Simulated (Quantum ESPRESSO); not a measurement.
# 1T-TiTe2, layer by layer, part 6 of 7

Wanted: polarisability and band edges of 1T-TiTe2, layer by layer.

Quantum ESPRESSO 7.5; plane-wave DFT, PBE, GBRV ultrasoft pseudopotentials.

So far. Step 8 (Band structure, 1 layer: no field): By band count these two levels touch or overlap: there is no gap, and they are no band edges. Step 10 (Variable-cell relaxation, 2 layers):  The last row is no step: it is a fresh SCF in the final cell with a new plane-wave basis, +0 meV from the row before.

### 11. SCF with pw.x, 2 layers: no field

Level of this step: plane-wave DFT, PBE, GBRV ultrasoft pseudopotentials (Quantum ESPRESSO 7.5).

n2.f0.in

```
&control
  prefix = 'n2.f0'
  outdir = './out'
  pseudo_dir = './pseudo'
  calculation = 'scf'
  tprnfor = .true.
  tefield = .true.
  dipfield = .true.
/
&system
  ibrav = 0
  nat = 6
  ntyp = 2
  ecutwfc = 40
  ecutrho = 200
  occupations = 'smearing'
  smearing = 'fd'
  degauss = 0.004
  edir = 3
  emaxpos = 0.97
  eopreg = 0.04
  eamp = 0.0
  nbnd = 28
/
&electrons
  conv_thr = 1e-09
  mixing_beta = 0.4
  electron_maxstep = 120
  mixing_mode = 'plain'
/
ATOMIC_SPECIES
  Te  127.6000  te_pbe_v1.uspp.F.UPF
  Ti  47.8670  ti_pbe_v1.4.uspp.F.UPF
CELL_PARAMETERS angstrom
  3.69377823100000 0.00000000000000 0.00000000000000
  -1.84688911500000 3.19890578400000 0.00000000000000
  0.00000000000000 0.00000000000000 27.65184330600000
ATOMIC_POSITIONS crystal
  Te  0.666666666700 0.333333333300 0.319489830200
  Ti  0.000000000000 0.000000000000 0.383300789600
  Te  0.333333333300 0.666666666700 0.445998780700
  Te  0.666666666700 0.333333333300 0.554001219300
  Ti  0.000000000000 0.000000000000 0.616699210400
  Te  0.333333333300 0.666666666700 0.680510169800
K_POINTS automatic
  12 12 1 0 0 0
```

Command:

```sh
OMP_NUM_THREADS=1 mpirun -n 4 pw.x -nk 4 -in n2.f0.in > n2.f0.out
```

The program printed:

```text
[banner, memory and clock lines left out]
Program PWSCF v.7.5 starts
[...]
number of electrons       =        48.00
     number of Kohn-Sham states=           28
     kinetic-energy cutoff     =      40.0000  Ry
     charge density cutoff     =     200.0000  Ry
[...]
number of k points=    74  Fermi-Dirac smearing, width (Ry)=  0.0040
[...]
Dense  grid:   105391 G-vectors     FFT dimensions: (  32,  32, 240)
[...]
negative rho (up, down):  6.638E-03 0.000E+00
[...]
Starting wfcs are   36 randomized atomic wfcs
[...]
negative rho (up, down):  5.677E-03 0.000E+00
[...]
estimated scf accuracy    <       2.27477720 Ry
[...]
negative rho (up, down):  4.795E-03 0.000E+00
[...]
estimated scf accuracy    <       6.45899875 Ry
[...]
negative rho (up, down):  4.716E-03 0.000E+00
[...]
estimated scf accuracy    <       0.96321081 Ry
[...]
negative rho (up, down):  4.061E-03 0.000E+00
[...]
estimated scf accuracy    <       0.81221444 Ry
[...]
negative rho (up, down):  5.246E-03 0.000E+00
[...]
estimated scf accuracy    <       1.76360739 Ry
[...]
negative rho (up, down):  6.205E-03 0.000E+00
[...]
estimated scf accuracy    <       5.57598400 Ry
[...]
negative rho (up, down):  5.896E-03 0.000E+00
[...]
estimated scf accuracy    <      10.63843748 Ry
[...]
negative rho (up, down):  6.132E-03 0.000E+00
[...]
estimated scf accuracy    <       3.18887043 Ry
[...]
negative rho (up, down):  6.159E-03 0.000E+00
[...]
estimated scf accuracy    <       2.62583217 Ry
[...]
negative rho (up, down):  6.178E-03 0.000E+00
[...]
estimated scf accuracy    <       1.41430775 Ry
[...]
negative rho (up, down):  6.050E-03 0.000E+00
[...]
estimated scf accuracy    <       0.51418039 Ry
[...]
negative rho (up, down):  5.903E-03 0.000E+00
[...]
estimated scf accuracy    <       0.02007274 Ry
[...]
negative rho (up, down):  5.770E-03 0.000E+00
[...]
estimated scf accuracy    <       0.04932818 Ry
[...]
negative rho (up, down):  5.762E-03 0.000E+00
[...]
estimated scf accuracy    <       0.02890281 Ry
[...]
negative rho (up, down):  5.752E-03 0.000E+00
[...]
estimated scf accuracy    <       0.00637052 Ry
[...]
negative rho (up, down):  5.790E-03 0.000E+00
[...]
estimated scf accuracy    <       0.00113625 Ry
[...]
negative rho (up, down):  5.789E-03 0.000E+00
[...]
estimated scf accuracy    <       0.00064642 Ry
[...]
negative rho (up, down):  5.784E-03 0.000E+00
[...]
estimated scf accuracy    <       0.00041987 Ry
[...]
negative rho (up, down):  5.772E-03 0.000E+00
[...]
estimated scf accuracy    <       0.00041795 Ry
[...]
negative rho (up, down):  5.770E-03 0.000E+00
[...]
estimated scf accuracy    <       0.00003970 Ry
[...]
negative rho (up, down):  5.768E-03 0.000E+00
[...]
estimated scf accuracy    <       0.00001832 Ry
[...]
negative rho (up, down):  5.768E-03 0.000E+00
[...]
estimated scf accuracy    <       0.00002827 Ry
[...]
negative rho (up, down):  5.768E-03 0.000E+00
[...]
estimated scf accuracy    <       0.00001093 Ry
[...]
negative rho (up, down):  5.768E-03 0.000E+00
[...]
estimated scf accuracy    <       0.00000076 Ry
[...]
negative rho (up, down):  5.768E-03 0.000E+00
[...]
estimated scf accuracy    <       0.00000108 Ry
[...]
negative rho (up, down):  5.768E-03 0.000E+00
[...]
estimated scf accuracy    <       0.00000004 Ry
[...]
negative rho (up, down):  5.768E-03 0.000E+00
[...]
estimated scf accuracy    <          3.3E-09 Ry
[...]
negative rho (up, down):  5.768E-03 0.000E+00
[...]
estimated scf accuracy    <          7.5E-09 Ry
[...]
negative rho (up, down):  5.768E-03 0.000E+00
[...]
estimated scf accuracy    <          5.7E-09 Ry
[...]
negative rho (up, down):  5.768E-03 0.000E+00
[...]
Total length         50.1642 bohr
[...]
estimated scf accuracy    <          2.0E-09 Ry
[...]
negative rho (up, down):  5.768E-03 0.000E+00
[...]
Computed dipole along edir(3) :
        Dipole               -0.0000 Ry au,         -0.0000 Debye
        Dipole field         -0.0000 Ry au,
        Potential amp.        0.0000 Ry
        Total length         50.1642 bohr
[...]
the Fermi energy is     1.4607 ev
!    total energy              =    -344.80049596 Ry
     estimated scf accuracy    <          2.4E-10 Ry
     smearing contrib. (-TS)   =      -0.00172844 Ry
     internal energy E=F+TS    =    -344.79876752 Ry
[...]
one-electron contribution =   -2029.45762666 Ry
     hartree contribution      =    1019.05720188 Ry
     xc contribution           =     -94.00516723 Ry
     ewald contribution        =     759.60682448 Ry
     electric field correction =       0.00000000 Ry
     convergence has been achieved in  31 iterations
     negative rho (up, down):  5.768E-03 0.000E+00
[...]
Total force =     0.008208     Total SCF correction =     0.000026
[...]
```

Elapsed: 5.6 min, on 4 MPI ranks of Arm Neoverse V1, shared host; peak memory 0.95 GiB.

Numbers from this step:

```
free energy                          : -4691.2497 eV
energy at zero smearing              : -4691.2380 eV
Fermi energy                         : 1.461 eV
dipole along the normal              : 0 e·Å
valence top, on the run's zero       : 1.947 eV
conduction bottom, on the run's zero : 1.206 eV
```

By band count these two levels touch or overlap: there is no gap, and they are no band edges.

### 12. Potential by pp.x, 2 layers

n2.f0.pot.in

```
&inputpp
  prefix = 'n2.f0'
  outdir = './out'
  filplot = 'n2.f0.pot.dat'
  plot_num = 11
/
```

Command:

```sh
OMP_NUM_THREADS=1 mpirun -n 4 pp.x -in n2.f0.pot.in > n2.f0.pot.out
```

The job ended after 1.1 s (4 MPI ranks; peak memory 0.12 GiB).

This step gave:

```
work function of the upper face                                       : 4.821 eV
slope of the potential above                                          : 7.87e-5 eV/Å
upper vacuum line continued to the top atoms, over the Fermi level    : 4.820 eV
work function of the lower face                                       : 4.821 eV
slope of the potential below                                          : -5.96e-5 eV/Å
lower vacuum line continued to the bottom atoms, over the Fermi level : 4.821 eV
```

### 13. Self-consistent run, 2 layers: field 0.1 V/Å

n2.f1.in, as its differences from the input of step 11:

```diff
@@ -1,3 +1,3 @@
 &control
-  prefix = 'n2.f0'
+  prefix = 'n2.f1'
   outdir = './out'
@@ -21,3 +21,3 @@
   eopreg = 0.04
-  eamp = 0.0
+  eamp = 0.00194469
   nbnd = 28
@@ -29,2 +29,3 @@
   mixing_mode = 'plain'
+  startingpot = 'file'
 /
```

Command:

```sh
cp -r out/n2.f0.save out/n2.f1.save
OMP_NUM_THREADS=1 mpirun -n 4 pw.x -nk 4 -in n2.f1.in > n2.f1.out
```

The program printed:

```text
[banner, memory and clock lines left out]
Program PWSCF v.7.5 starts
[...]
number of electrons       =        48.00
     number of Kohn-Sham states=           28
     kinetic-energy cutoff     =      40.0000  Ry
     charge density cutoff     =     200.0000  Ry
[...]
number of k points=    74  Fermi-Dirac smearing, width (Ry)=  0.0040
[...]
Dense  grid:   105391 G-vectors     FFT dimensions: (  32,  32, 240)
[...]
The initial density is read from file :
[...]
negative rho (up, down):  5.768E-03 0.000E+00
[...]
Starting wfcs are   36 randomized atomic wfcs
[...]
negative rho (up, down):  5.735E-03 0.000E+00
[...]
estimated scf accuracy    <       0.90529861 Ry
[...]
negative rho (up, down):  4.425E-03 0.000E+00
[...]
estimated scf accuracy    <     725.62253158 Ry
[...]
negative rho (up, down):  4.454E-03 0.000E+00
[...]
estimated scf accuracy    <       0.85483865 Ry
[...]
negative rho (up, down):  4.475E-03 0.000E+00
[...]
estimated scf accuracy    <       0.08496503 Ry
[...]
negative rho (up, down):  4.506E-03 0.000E+00
[...]
estimated scf accuracy    <       0.00691396 Ry
[...]
negative rho (up, down):  4.523E-03 0.000E+00
[...]
estimated scf accuracy    <       0.00322354 Ry
[...]
negative rho (up, down):  4.544E-03 0.000E+00
[...]
estimated scf accuracy    <       0.00339740 Ry
[...]
negative rho (up, down):  4.577E-03 0.000E+00
[...]
estimated scf accuracy    <       0.00204216 Ry
[...]
negative rho (up, down):  4.608E-03 0.000E+00
[...]
estimated scf accuracy    <       0.00139819 Ry
[...]
negative rho (up, down):  5.310E-03 0.000E+00
[...]
estimated scf accuracy    <       0.00105341 Ry
[...]
negative rho (up, down):  5.586E-03 0.000E+00
[...]
estimated scf accuracy    <       0.00002311 Ry
[...]
negative rho (up, down):  5.529E-03 0.000E+00
[...]
estimated scf accuracy    <       0.00015384 Ry
[...]
negative rho (up, down):  5.669E-03 0.000E+00
[...]
estimated scf accuracy    <       0.00009607 Ry
[...]
negative rho (up, down):  5.628E-03 0.000E+00
[...]
estimated scf accuracy    <       0.00005538 Ry
[...]
negative rho (up, down):  5.751E-03 0.000E+00
[...]
estimated scf accuracy    <       0.00001253 Ry
[...]
negative rho (up, down):  5.754E-03 0.000E+00
[...]
estimated scf accuracy    <       0.00001328 Ry
[...]
negative rho (up, down):  5.754E-03 0.000E+00
[...]
estimated scf accuracy    <       0.00000337 Ry
[...]
negative rho (up, down):  5.759E-03 0.000E+00
[...]
estimated scf accuracy    <       0.00000027 Ry
[...]
negative rho (up, down):  5.761E-03 0.000E+00
[...]
estimated scf accuracy    <       0.00000010 Ry
[...]
negative rho (up, down):  5.765E-03 0.000E+00
[...]
estimated scf accuracy    <       0.00000005 Ry
[...]
negative rho (up, down):  5.767E-03 0.000E+00
[...]
estimated scf accuracy    <       0.00000002 Ry
[...]
negative rho (up, down):  5.767E-03 0.000E+00
[...]
Computed dipole along edir(3) :
        Dipole                0.1557 Ry au,          0.3957 Debye
        Dipole field          0.0009 Ry au,
        E field amplitude [Ha a.u.]:  1.9447E-03
        Potential amp.        0.1061 Ry
        Total length         50.1642 bohr
[...]
the Fermi energy is     1.4754 ev
!    total energy              =    -344.80079867 Ry
     estimated scf accuracy    <          9.3E-10 Ry
     smearing contrib. (-TS)   =      -0.00172853 Ry
     internal energy E=F+TS    =    -344.79907013 Ry
[...]
one-electron contribution =   -2029.45556008 Ry
     hartree contribution      =    1019.05522849 Ry
     xc contribution           =     -94.00509567 Ry
     ewald contribution        =     759.60682448 Ry
     electric field correction =      -0.00046736 Ry
     convergence has been achieved in  22 iterations
     negative rho (up, down):  5.767E-03 0.000E+00
[...]
Total force =     0.008240     Total SCF correction =     0.000073
[...]
```

Wall time 4.7 min (4 MPI ranks); peak memory 0.94 GiB.

This step gave:

```
free energy                          : -4691.2539 eV
energy at zero smearing              : -4691.2421 eV
Fermi energy                         : 1.475 eV
dipole along the normal              : 0.08238 e·Å
valence top, on the run's zero       : 1.962 eV
conduction bottom, on the run's zero : 1.221 eV
```

By band count these two levels touch or overlap: there is no gap, and they are no band edges.

### 14. Potential by pp.x, 2 layers

n2.f1.pot.in

```
&inputpp
  prefix = 'n2.f1'
  outdir = './out'
  filplot = 'n2.f1.pot.dat'
  plot_num = 11
/
```

Command:

```sh
OMP_NUM_THREADS=1 mpirun -n 4 pp.x -in n2.f1.pot.in > n2.f1.pot.out
```

It took 1.1 s on 4 MPI ranks; peak memory 0.12 GiB.

This step gave:

* slope of the potential above: 0.1001 eV/Å
* upper vacuum line continued to the top atoms, over the Fermi level: 4.690 eV
* slope of the potential below: 0.09992 eV/Å
* lower vacuum line continued to the bottom atoms, over the Fermi level: 4.953 eV

The slope in the vacuum is 0.100 eV/Å for an applied 0.10 V/Å, as it should be.

(Part 6 of 7 ends here.)

[Logs are printed without paths, hosts, clocks, repeated set-up lines and the standing remarks that a program may print on its own settings, such as how far it seeks lower states.]

[Hosts, paths, dates, database ids (printed as entryN), source tags and the programs' standing remarks are cut or masked in the printed files.]

[Maps of the electrostatic potential energy from the unnamed code leave out the sawtooth potential of an applied field or a dipole correction, so their vacuum need not be flat; planar profiles and work functions include it.]
